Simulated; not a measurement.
**Scatterers in a linear Sr-Cd chain**

Which defect blocks the current most, and in which spin?

Method: DFT PBE, plane waves, PAW; relaxation of a chain's period, in the first sound run; inputs show where later runs differ.

## 1. Set-up

The cell holds 2 atoms: 1 Sr and 1 Cd. Cell: a = 7.500 Å, b = 7.500 Å, c = 6.577 Å, α = 90.0°, β = 90.0°, γ = 90.0°. Vacuum lies along a and b. The structure's axis is c.

## 2. Relaxing the period

Band widths follow the bond lengths, so the chain is relaxed first. The atoms and the third cell vector are free; the box across stays fixed as vacuum. Moments are seeded so that a magnetic state can form if it lies lower. A Fermi-Dirac smearing is set since the result may be a metal. The pressure printed is a third of the stress's trace over the whole box, vacuum included; only the stress along the axis is relaxed.

The input, input.yaml:

```yaml
crystal:
  lattice:
    - [7.5, 0.0, 0.0]
    - [0.0, 7.5, 0.0]
    - [0.0, 0.0, 6.5766]
  atoms:
    - { symbol: Sr, position: [0.5, 0.5, 0.0], spin: 0.5 }
    - { symbol: Cd, position: [0.5, 0.5, 0.5], spin: 0.5 }
magnetization:
  spin_polarized: true
kpoints:
  mp_grid: { grid: [1, 1, 13] }
scf:
  occupations: { method: fermi_dirac, width: 0.05 }
hamiltonian:
  xc: pbe
relax:
  cell: { fix: [a, b, alpha, beta, gamma] }
  max_steps: 60
```

Command:

```
$ dft run input.yaml --threads 4 --pin off --max-ram 8192MiB --backend cpu --events-out ev --progress --plain --runs-dir out
```

Numbers of over 12 decimals in the logs are rounded to 6 here.

The program printed:

```text
Engine: dft, x86_64-unknown-linux-gnu
Pseudopotentials: kind: paw
Pseudopotential: Sr, paw, valence charge 10, recommended cutoff 420 eV (normal), Sr.paw
Pseudopotential: Cd, paw, valence charge 20, recommended cutoff 420 eV (normal), Cd.paw
Functional definition: PBE
  parameter kappa = 0.804
  parameter beta = 0.066725
  exchange = pbe_x(kappa = kappa, mu = beta*pi^2/3)
  correlation = pbe_c(beta = beta)
Crystal: 2 atoms, lattice volume = 369.934 Å³
Basis set: ecut = 420 eV, 7229 PW (Γ), exchange–correlation on 108×108×90 points (8 copies of the dense FFT grid, shifted against one another)
Bands: 20, of which v1, the nominal top of the filled ones, is band 15 counted from 1 (14 counted from 0)
Symmetry: 16 space group operations
Space group: P4/mmm (ITA 123), of the structure as read, at distance tolerance 7.2e-5 Å
Magnetic group: BNS 123.339 (UNI 999), of the structure as read, at distance tolerance 7.2e-5 Å
k-points: 7 of 13
Non-local potential: Sr, projectors of the file, l = 0: 3, l = 1: 2, l = 2: 2
Non-local potential: Cd, projectors of the file, l = 0: 3, l = 1: 2, l = 2: 2, l = 3: 1
PAW form: soft (Blöchl's): semilocal exchange-correlation on the pseudo side does not see the compensation charge
PAW one-centre angular grid: Sr, 110 points (default); XC on 64 Gauss nodes
PAW one-centre angular grid: Cd, 590 points (default); XC on 64 Gauss nodes
Initial density: superposition of atomic densities (neutral atoms: chi_scale 0, normalization atom)
Starting moments: Σ|m| = 1 μB on 2 of 2 sites
Initial wavefunctions: pseudopotential atomic-orbital guess
Functional: x = pbe(κ = 0.804, μ = 0.219515), c = pbe(β = 0.066725)
iter 1 solved again at ethr=7.50e-4 eV; its pass at ethr=3.10e-3 eV (dr2=2.25e-1 eV) is discarded
SCF iter   1: F=—  HF=-11796.849824 eV  |F-HF|=—  |Δ(HF+E_count)|=         —  Δρ=1.03e-2 (↑1.03e-2 ↓8.65e-3)  dr2=2.46e-1  dr2_m=2.75e-1  M=0.045 μB ∫|m|=0.053 μB  β_m=0.30  ethr=7.50e-4  ⟨swp⟩=1.2  Hψ=2160  notcnv=0
eigensolver tolerance schedule calibrated: the retry pair's looser diagonalisation under-reported the residual by θ = 0.08 (0.14/decade); ethr = c·dr2/N_el runs at the constant in force after the calibration composes with the one it found (an armed cap, an earlier calibration), c = 5.3e-2
preconditioner: auto → Resta (q_TF=auto, 1.795 Å⁻¹)  ε∞=1.8  [insulator: Δε(μ)=0.205 eV  Ē_g=8.188 eV  σ=0.050 eV  W_gap=0.71  n_scr=30 (ndim 8)  ℏωp=7.2 eV  f_vac=0.570  D(μ)=1.04/eV (n_scr^D=0)  ε∞_Penn≈1.8  vacuum switching on, ρ_ref=4.9e-3 e/Å³]
spin=Collinear: Resta preconditioning applied to the charge; magnetization (m = ρ↑ − ρ↓) channel mixes plain (no charge-response kernel on spin).
SCF iter   2: F=—  HF=-11796.868989 eV  |F-HF|=—  |Δ(HF+E_count)|=   1.92e-2  Δρ=7.01e-3 (↑7.01e-3 ↓6.39e-3)  dr2=1.01e-1  dr2_m=1.40e-1  M=0.021 μB ∫|m|=0.034 μB  β_m=0.30  ethr=4.31e-4  ⟨swp⟩=2.3  Hψ=324  notcnv=0
SCF iter   3: F=—  HF=-11796.889798 eV  |F-HF|=—  |Δ(HF+E_count)|=   2.08e-2  Δρ=4.87e-3 (↑4.37e-3 ↓4.87e-3)  dr2=6.08e-3  dr2_m=7.16e-2  M=0.007 μB ∫|m|=0.024 μB  β_m=0.30  ethr=1.76e-4  ⟨swp⟩=3.0  Hψ=475  notcnv=0
SCF iter   4: F=—  HF=-11796.904474 eV  |F-HF|=—  |Δ(HF+E_count)|=   1.47e-2  Δρ=3.43e-3 (↑3.43e-3 ↓3.14e-3)  dr2=1.41e-3  dr2_m=3.64e-2  M=0.005 μB ∫|m|=0.018 μB  β_m=0.30  ethr=1.07e-5  ⟨swp⟩=2.1  Hψ=566  notcnv=0
SCF iter   5: F=—  HF=-11796.910499 eV  |F-HF|=—  |Δ(HF+E_count)|=   6.02e-3  Δρ=2.38e-3 (↑2.38e-3 ↓2.29e-3)  dr2=3.70e-4  dr2_m=1.85e-2  M=0.003 μB ∫|m|=0.014 μB  β_m=0.30  ethr=2.48e-6  ⟨swp⟩=2.0  Hψ=372  notcnv=0
SCF iter   6: F=—  HF=-11796.913335 eV  |F-HF|=—  |Δ(HF+E_count)|=   2.84e-3  Δρ=1.67e-3 (↑1.67e-3 ↓1.67e-3)  dr2=7.12e-5  dr2_m=9.42e-3  M=0.002 μB ∫|m|=0.010 μB  β_m=0.30  ethr=6.49e-7  ⟨swp⟩=2.4  Hψ=391  notcnv=0
Mixer restart at iter 6: flushing history
spin-set hold released at iteration 6 (site moments contracting): the magnetisation degrees of freedom join the quasi-Newton model from the next iteration; the mixer history was flushed
SCF iter   7: F=—  HF=-11796.914461 eV  |F-HF|=—  |Δ(HF+E_count)|=   1.13e-3  Δρ=1.19e-3 (↑1.19e-3 ↓1.19e-3)  dr2=3.43e-5  dr2_m=4.80e-3  M=0.001 μB ∫|m|=0.008 μB  β_m=0.65  ethr=1.25e-7  ⟨swp⟩=2.0  Hψ=430  notcnv=0
SCF iter   8: F=—  HF=-11796.915797 eV  |F-HF|=—  |Δ(HF+E_count)|=   1.34e-3  Δρ=1.97e-5 (↑9.55e-6 ↓1.97e-5)  dr2=1.07e-6  dr2_m=5.56e-7  M=-0.000 μB ∫|m|=0.001 μB  β_m=0.70  ethr=6.01e-8  ⟨swp⟩=3.2  Hψ=627  notcnv=0
SCF iter   9: F=—  HF=-11796.915811 eV  |F-HF|=—  |Δ(HF+E_count)|=   1.46e-5  Δρ=8.52e-6 (↑8.52e-6 ↓4.59e-6)  dr2=3.83e-7  dr2_m=8.10e-8  M=-0.000 μB ∫|m|=0.001 μB  β_m=0.73  ethr=1.88e-9  ⟨swp⟩=2.1  Hψ=510  notcnv=0
SCF iter  10: F=—  HF=-11796.915811 eV  |F-HF|=—  |Δ(HF+E_count)|=   3.11e-7  Δρ=4.42e-6 (↑2.17e-6 ↓4.42e-6)  dr2=1.20e-7  dr2_m=1.42e-8  M=-0.000 μB ∫|m|=0.000 μB  β_m=0.73  ethr=6.72e-10  ⟨swp⟩=2.0  Hψ=493  notcnv=0
SCF iter  11: F=—  HF=-11796.915812 eV  |F-HF|=—  |Δ(HF+E_count)|=   1.03e-7  Δρ=7.87e-7 (↑6.37e-7 ↓7.87e-7)  dr2=3.53e-9  dr2_m=1.26e-9  M=-0.000 μB ∫|m|=0.000 μB  β_m=0.87  ethr=1.75e-10  ⟨swp⟩=4.6  Hψ=886  notcnv=0
SCF iter  12: F=—  HF=-11796.915812 eV  |F-HF|=—  |Δ(HF+E_count)|=   2.17e-8  Δρ=2.84e-7 (↑2.20e-7 ↓2.84e-7)  dr2=5.95e-11  dr2_m=2.09e-10  M=-0.000 μB ∫|m|=0.000 μB  β_m=0.93  ethr=6.20e-12  ⟨swp⟩=4.0  Hψ=692  notcnv=0
SCF iter  13: F=—  HF=-11796.915812 eV  |F-HF|=—  |Δ(HF+E_count)|=   2.52e-9  Δρ=1.20e-7 (↑1.20e-7 ↓8.45e-8)  dr2=2.19e-11  dr2_m=3.35e-11  M=-0.000 μB ∫|m|=0.000 μB  β_m=0.97  ethr=1.00e-12  ⟨swp⟩=3.0  Hψ=574  notcnv=0
SCF iter  14: F=-11796.915812 eV  HF=-11796.915812 eV  |F-HF|=1.27e-11  |Δ(HF+E_count)|=  4.57e-10  Δρ=2.50e-8 (↑2.10e-8 ↓2.50e-8)  dr2=1.14e-12  dr2_m=1.66e-12  M=-0.000 μB ∫|m|=0.000 μB  ethr=1.00e-12  ⟨swp⟩=3.0  Hψ=516  notcnv=0
WARN: the starting moments were not kept: the SCF closed with an absolute magnetisation of 9.8e-6 μB, where they sum to 1 μB in size (2 sites). That is at most 0.1 of that sum. Measured as dr2_m measures the in/out step, that magnetisation stands 2.8e-12 eV from none, at or under the dr2_threshold of 1.0e-7 eV: it is no larger than a step whose dr2_m would equal this threshold. The system may hold no moment; this SCF [...]
SCF 1 converged in 14 iterations: F = -11796.915812 eV  dr2 = 1.14e-12
  greatest PAW one-centre occupation: 1.000 electrons in one spin orbital (limit 2), on the Cd atom at site 1 (counted from 0), in its partial waves of l = 0
[...]
SCF 3 converged in 9 iterations: F = -11797.089037 eV  dr2 = 2.68e-11
relax step   3: F+E_penalty+E_count = -11797.08903696 eV  Δ(F+E_penalty+E_count) = -8.084e-2 eV  max|allowed force component| = 3.491e-29 eV/Å  Δτ_max = 0.0000 Å  P = -0.189 GPa  Ω = 398.918 Å³  energy of the carried Pulay correction = -6.805e-4 eV  fix = [a, b, alpha, beta, gamma]  reactions: a -0.488, b -0.488 GPa  (9 SCF iters, dr2 threshold 2.00e-7 eV, accepted)
[...]
relax step   4: F+E_penalty+E_count = -11797.10669910 eV  Δ(F+E_penalty+E_count) = -1.766e-2 eV  max|allowed force component| = 2.006e-28 eV/Å  Δτ_max = 0.0000 Å  P = -0.280 GPa  Ω = 409.906 Å³  energy of the carried Pulay correction = -9.261e-4 eV  fix = [a, b, alpha, beta, gamma]  reactions: a -0.482, b -0.482 GPa  (9 SCF iters, dr2 threshold 2.00e-7 eV, accepted)
[...]
relax step   5: F+E_penalty+E_count = -11797.10879223 eV  Δ(F+E_penalty+E_count) = -2.093e-3 eV  max|allowed force component| = 1.627e-28 eV/Å  Δτ_max = 0.0000 Å  P = -0.313 GPa  Ω = 414.812 Å³  energy of the carried Pulay correction = -1.034e-3 eV  fix = [a, b, alpha, beta, gamma]  reactions: a -0.480, b -0.480 GPa  (8 SCF iters, dr2 threshold 3.92e-8 eV, accepted)
Basis set: ecut = 420 eV, 8161 PW (Γ), exchange–correlation on 108×108×100 points (8 copies of the dense FFT grid, shifted against one another)
Initial wavefunctions: pseudopotential atomic-orbital guess (no wavefunctions were taken with the density)
iter 1 solved again at ethr=7.95e-6 eV; its pass at ethr=3.10e-3 eV (dr2=2.38e-3 eV) is discarded
SCF iter   1: F=—  HF=-11797.110680 eV  |F-HF|=—  |Δ(HF+E_count)|=         —  Δρ=2.81e-5 (↑2.81e-5 ↓2.81e-5)  dr2=1.97e-6  dr2_m=9.57e-12  M=-0.000 μB ∫|m|=0.000 μB  β_m=0.30  ethr=7.95e-6  ⟨swp⟩=3.3  Hψ=2356  notcnv=0
eigensolver tolerance schedule: the retry pair's looser diagonalisation over-reported the residual by 1212.67 of it (diagonalisation noise at an unbounded share of the residual, at the tolerance the schedule requests for it); recorded, not acted on — ethr = c·dr2/N_el stays at c = 1.0e-1
preconditioner: auto → Resta (q_TF=auto, 1.761 Å⁻¹)  ε∞=1.7  [insulator: Δε(μ)=0.641 eV  Ē_g=8.174 eV  σ=0.050 eV  W_gap=1.00  n_scr=32 (ndim 8)  ℏωp=6.8 eV  f_vac=0.555  D(μ)=0.02/eV (n_scr^D=0)  ε∞_Penn≈1.7]
spin=Collinear: Resta preconditioning applied to the charge; magnetization (m = ρ↑ − ρ↓) channel mixes plain (no charge-response kernel on spin).
SCF iter   2: F=—  HF=-11797.110485 eV  |F-HF|=—  |Δ(HF+E_count)|=   1.95e-4  Δρ=1.94e-5 (↑1.94e-5 ↓1.94e-5)  dr2=7.16e-7  dr2_m=7.24e-12  M=-0.000 μB ∫|m|=0.000 μB  β_m=0.47  ethr=6.55e-9  ⟨swp⟩=2.9  Hψ=583  notcnv=0
SCF iter   3: F=—  HF=-11797.110502 eV  |F-HF|=—  |Δ(HF+E_count)|=   1.67e-5  Δρ=7.64e-6 (↑7.64e-6 ↓7.64e-6)  dr2=1.22e-7  dr2_m=4.12e-12  M=-0.000 μB ∫|m|=0.000 μB  β_m=0.55  ethr=2.39e-9  ⟨swp⟩=2.2  Hψ=403  notcnv=0
SCF iter   4: F=—  HF=-11797.110505 eV  |F-HF|=—  |Δ(HF+E_count)|=   3.04e-6  Δρ=1.21e-6 (↑1.21e-6 ↓1.21e-6)  dr2=1.36e-8  dr2_m=1.67e-12  M=-0.000 μB ∫|m|=0.000 μB  β_m=0.57  ethr=4.06e-10  ⟨swp⟩=2.0  Hψ=383  notcnv=0
SCF iter   5: F=—  HF=-11797.110505 eV  |F-HF|=—  |Δ(HF+E_count)|=   2.58e-9  Δρ=7.77e-7 (↑7.75e-7 ↓7.77e-7)  dr2=5.21e-9  dr2_m=8.83e-13  M=-0.000 μB ∫|m|=0.000 μB  β_m=0.70  ethr=4.52e-11  ⟨swp⟩=1.6  Hψ=334  notcnv=0
SCF iter   6: F=—  HF=-11797.110505 eV  |F-HF|=—  |Δ(HF+E_count)|=   1.33e-9  Δρ=3.20e-7 (↑3.20e-7 ↓3.20e-7)  dr2=8.35e-10  dr2_m=4.12e-13  M=-0.000 μB ∫|m|=0.000 μB  β_m=0.85  ethr=1.74e-11  ⟨swp⟩=2.4  Hψ=434  notcnv=0
SCF iter   7: F=—  HF=-11797.110506 eV  |F-HF|=—  |Δ(HF+E_count)|=   4.45e-7  Δρ=6.35e-8 (↑6.14e-8 ↓6.35e-8)  dr2=3.85e-11  dr2_m=7.62e-14  M=-0.000 μB ∫|m|=0.000 μB  β_m=0.91  ethr=2.78e-12  ⟨swp⟩=2.4  Hψ=448  notcnv=0
SCF iter   8: F=-11797.110506 eV  HF=-11797.110506 eV  |F-HF|=9.09e-12  |Δ(HF+E_count)|=  2.71e-10  Δρ=2.66e-8 (↑2.60e-8 ↓2.66e-8)  dr2=5.27e-12  dr2_m=2.14e-14  M=-0.000 μB ∫|m|=0.000 μB  ethr=1.00e-12  ⟨swp⟩=6.9  Hψ=1158  notcnv=0
the starting moments were not kept: the SCF closed with an absolute magnetisation of 1.2e-6 μB, where they sum to 1 μB in size (2 sites). That is at most 0.1 of that sum. Measured as dr2_m measures the in/out step, that magnetisation stands 4.0e-14 eV from none, at or under the dr2_threshold of 2.0e-11 eV: it is no larger than a step whose dr2_m would equal this threshold.
SCF 6 converged in 8 iterations: F = -11797.110506 eV  dr2 = 5.27e-12
relax step   6: F+E_penalty+E_count = -11797.11050558 eV  Δ(F+E_penalty+E_count) = -1.713e-3 eV  max|allowed force component| = 1.120e-28 eV/Å  Δτ_max = 0.0000 Å  P = -0.307 GPa  Ω = 414.812 Å³  fix = [a, b, alpha, beta, gamma]  reactions: a -0.479, b -0.479 GPa  stress off target by 3.85e-2 GPa on what of the cell is left free  SCF on the basis re-selected at this cell (its energy is not comparable with the rows above)  (8 SCF iters)
basis re-selected at this cell: Δ(F+E_penalty+E_count) = -1.713e-3 eV, ΔP = +0.006 GPa vs the last step (what re-selecting the basis moved, of the pressure what is left beyond the Pulay correction that the steps carried, after the strain that the cell walked since its last selection, with what the two solves' SCF thresholds leave and, on support functions, any second-order correction that the steps lacked; it is no measure of the basis error at this ecutwfc). The dense FFT grid was sized anew with the basis: this SCF ran on 54×54×50 points, the steps before it on 54×54×45, so part of this shift can come from that change (see relax.cell in the input reference). [rest of the remark cut]
SCF converged after 8 iterations
Magnetization: -0.0000 μB (15.0000 up, 15.0000 down)
Absolute magnetization: 0.0000 μB (∫|ρ↑−ρ↓|, with the PAW one-centre terms)
Spin contamination: 0.0000 ħ² per cell (⟨S²⟩ above its minimum at these occupations)
Per-site moments (μB) at R_I (Å): [(2.2181268823086985e-9, 1.520976), (-1.134950758174654e-7, 1.520976)]
Free energy (F): -11797.110506 eV
Harris-Foulkes:  -11797.110506 eV  (|F-HF|=9.09e-12)
Internal energy: -11797.110141 eV  (E = F + TS)
E sigma→0 (E₀):  -11797.110323 eV
Entropy (-TS):   -0.000364 eV (-0.182 meV/atom)
Fermi energy:    -0.529040 eV
--- Per-component energies (eV) ---
  E_band       = -907.172704
  E_kinetic    = 741.702274
  E_local      = -7591.209704  (includes V_loc(G=0)·N_el)
  E_nonlocal   = 235.572944
  E_hartree    = 3331.611657
  E_xc         = -344.182300
  E_vxc        = -375.555742  (∫ρ·V_xc dr)
  E_paw        = -6777.581260  (= ΣΔE_a)
  E_vpaw       = -580.905803  (= ΣTr[D̂ρ^β])
  E_aug_tail   = 0.000012  (compensation charges beyond the density's cutoff)
  E_ewald      = -1393.023764
  E_smearing   = -0.000364  (= −TS)
  E_closure    = 0.000000  (closes the sum)
  Σ components = -11797.110506   (vs F -11797.110506, Δ=0.00e0)
--- Forces (eV/Å), atoms counted from 1 ---
  atom   1  Sr     0.00000000     0.00000000     0.00000000
  atom   2  Cd     0.00000000     0.00000000     0.00000000
  max |Σ_I F_I| component: 2.30e-28 eV/Å
--- Stress (GPa, compression-positive) ---
       -0.479395       0.000000       0.000000
        0.000000      -0.479395       0.000000
        0.000000       0.000000       0.038542
  P = ⅓ Tr σ = -0.3067 GPa (-3.067 kbar)
--- Relaxed structure (5 steps of the walk, 5 accepted, 1 SCFs on fresh bases) ---
  F+E_penalty+E_count = -11797.11050558 eV   max|allowed force component| = 1.120e-28 eV/Å   (the final SCF, on the basis selected at the relaxed cell)
  cell:  # Å, volume = 414.8116 Å³
    - [7.5, 0.0, 0.0]
    - [0.0, 7.5, 0.0]
    - [0.0, 0.0, 7.374429]
  atoms:
    - { symbol: Sr, position: [0.5, 0.5, 0.0] }
    - { symbol: Cd, position: [0.5, 0.5, 0.5] }
```

Run time: 9.6 s. Hardware: 4 threads of Intel Xeon Platinum 8375C at 2.90GHz (Ice Lake), shared host; peak memory 0.73 GiB; 34 s of CPU time.

Relaxation path:

| step | energy less that of the first step (eV) | largest force component (eV/Å) | pressure (GPa) | volume (Å³) |
| --- | --- | --- | --- | --- |
| 1 | 0.0000 | 0.0000 | 0.21 | 369.93 |
| 2 | -0.0924 | 0.0000 | 0.03 | 380.88 |
| 3 | -0.1732 | 0.0000 | -0.19 | 398.92 |
| 4 | -0.1909 | 0.0000 | -0.28 | 409.91 |
| 5 | -0.1930 | 0.0000 | -0.31 | 414.81 |
| 6* | -0.1947 | 0.0000 | -0.31 | 414.81 |

Relaxation steps marked * repeat the geometry before them on a plane-wave basis chosen anew for their cell, so energy and pressure can jump there.

The run keeps the 16 symmetry operations that it works with, so distortions that break them were not tested.

| cell as run | before | after | change |
| --- | --- | --- | --- |
| c (Å) | 6.577 | 7.374 | +12.1 % |

The relaxed structure:

```xyz
2
Lattice="7.5000 0.0000 0.0000 0.0000 7.5000 0.0000 0.0000 0.0000 7.3744" Properties=species:S:1:pos:R:3
Sr    3.7500    3.7500    0.0000
Cd    3.7500    3.7500    3.6872
```

Numbers from this step:

* energy at zero smearing: -11797.1103 eV
* cell length along the wire: 7.374 Å

The cell's length comes to 7.374 Å with no moment. That is +12 % against the start, more than a small adjustment.

The cell grew by 12.1 % in its periodic edges.

(Part 1 of 3 ends here.)

[Logs are printed without paths, hosts, clocks, repeated set-up lines and the standing remarks that a program may print on its own settings, such as how far it seeks lower states.]

[Hosts, paths, dates, database ids (printed as entryN), source tags and the programs' standing remarks are cut or masked in the printed files.]
